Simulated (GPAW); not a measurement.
```
! title: A GW chain in GPAW: ZrS2 (1T monolayer)
! method: DFT, LDA, plane waves, PAW (and 1 further level or step)
! program: GPAW 26.7.0
! settings of one run: cutoff 550 eV, GPAW PAW setups 1.2.1 data release, 9×9×1 k-mesh
! cost: 5 runs, 5.5 min in all on 16 MPI ranks of Arm Neoverse V2, shared host (the runs of this entry)
! notes: Values taken over the cell’s volume include its vacuum. The start is a generated structure, not a measured one. Limits: no spin-orbit coupling. Bands and cutoff are finite, so the gap is not at the basis limit. The miss can reach some tenths of an eV and take either sign; the mesh is an error of its own.
! LDA gap: 0.95 eV, indirect
! G0W0 gap on the mesh: 2.35 eV
! GW settings: 12×12×1 mesh, 168 bands, screening to 60 eV, full frequency, Hilbert transform
! known limits: not at the basis limit; no spin-orbit coupling
CELL_PARAMETERS angstrom
3.59575 0.00000 0.00000
-1.79788 3.11401 0.00000
0.00000 0.00000 14.30000
ATOMIC_POSITIONS crystal
Zr 0.00000 0.00000 0.50000
S 0.33333 0.66667 0.60070
S 0.66667 0.33333 0.39930
```

[Paths, hosts, dates, memory and timing lines, banners, echoed tables and standing remarks are left out of the program output.]

[Logs are printed without paths, hosts, clocks, repeated set-up lines and the standing remarks that a program may print on its own settings, such as how far it seeks lower states.]

[Runs of the session that timed out or met a known fault of the program may be left out.]

[Hosts, paths, dates, database ids (printed as entryN), source tags and the programs' standing remarks are cut or masked in the printed files.]
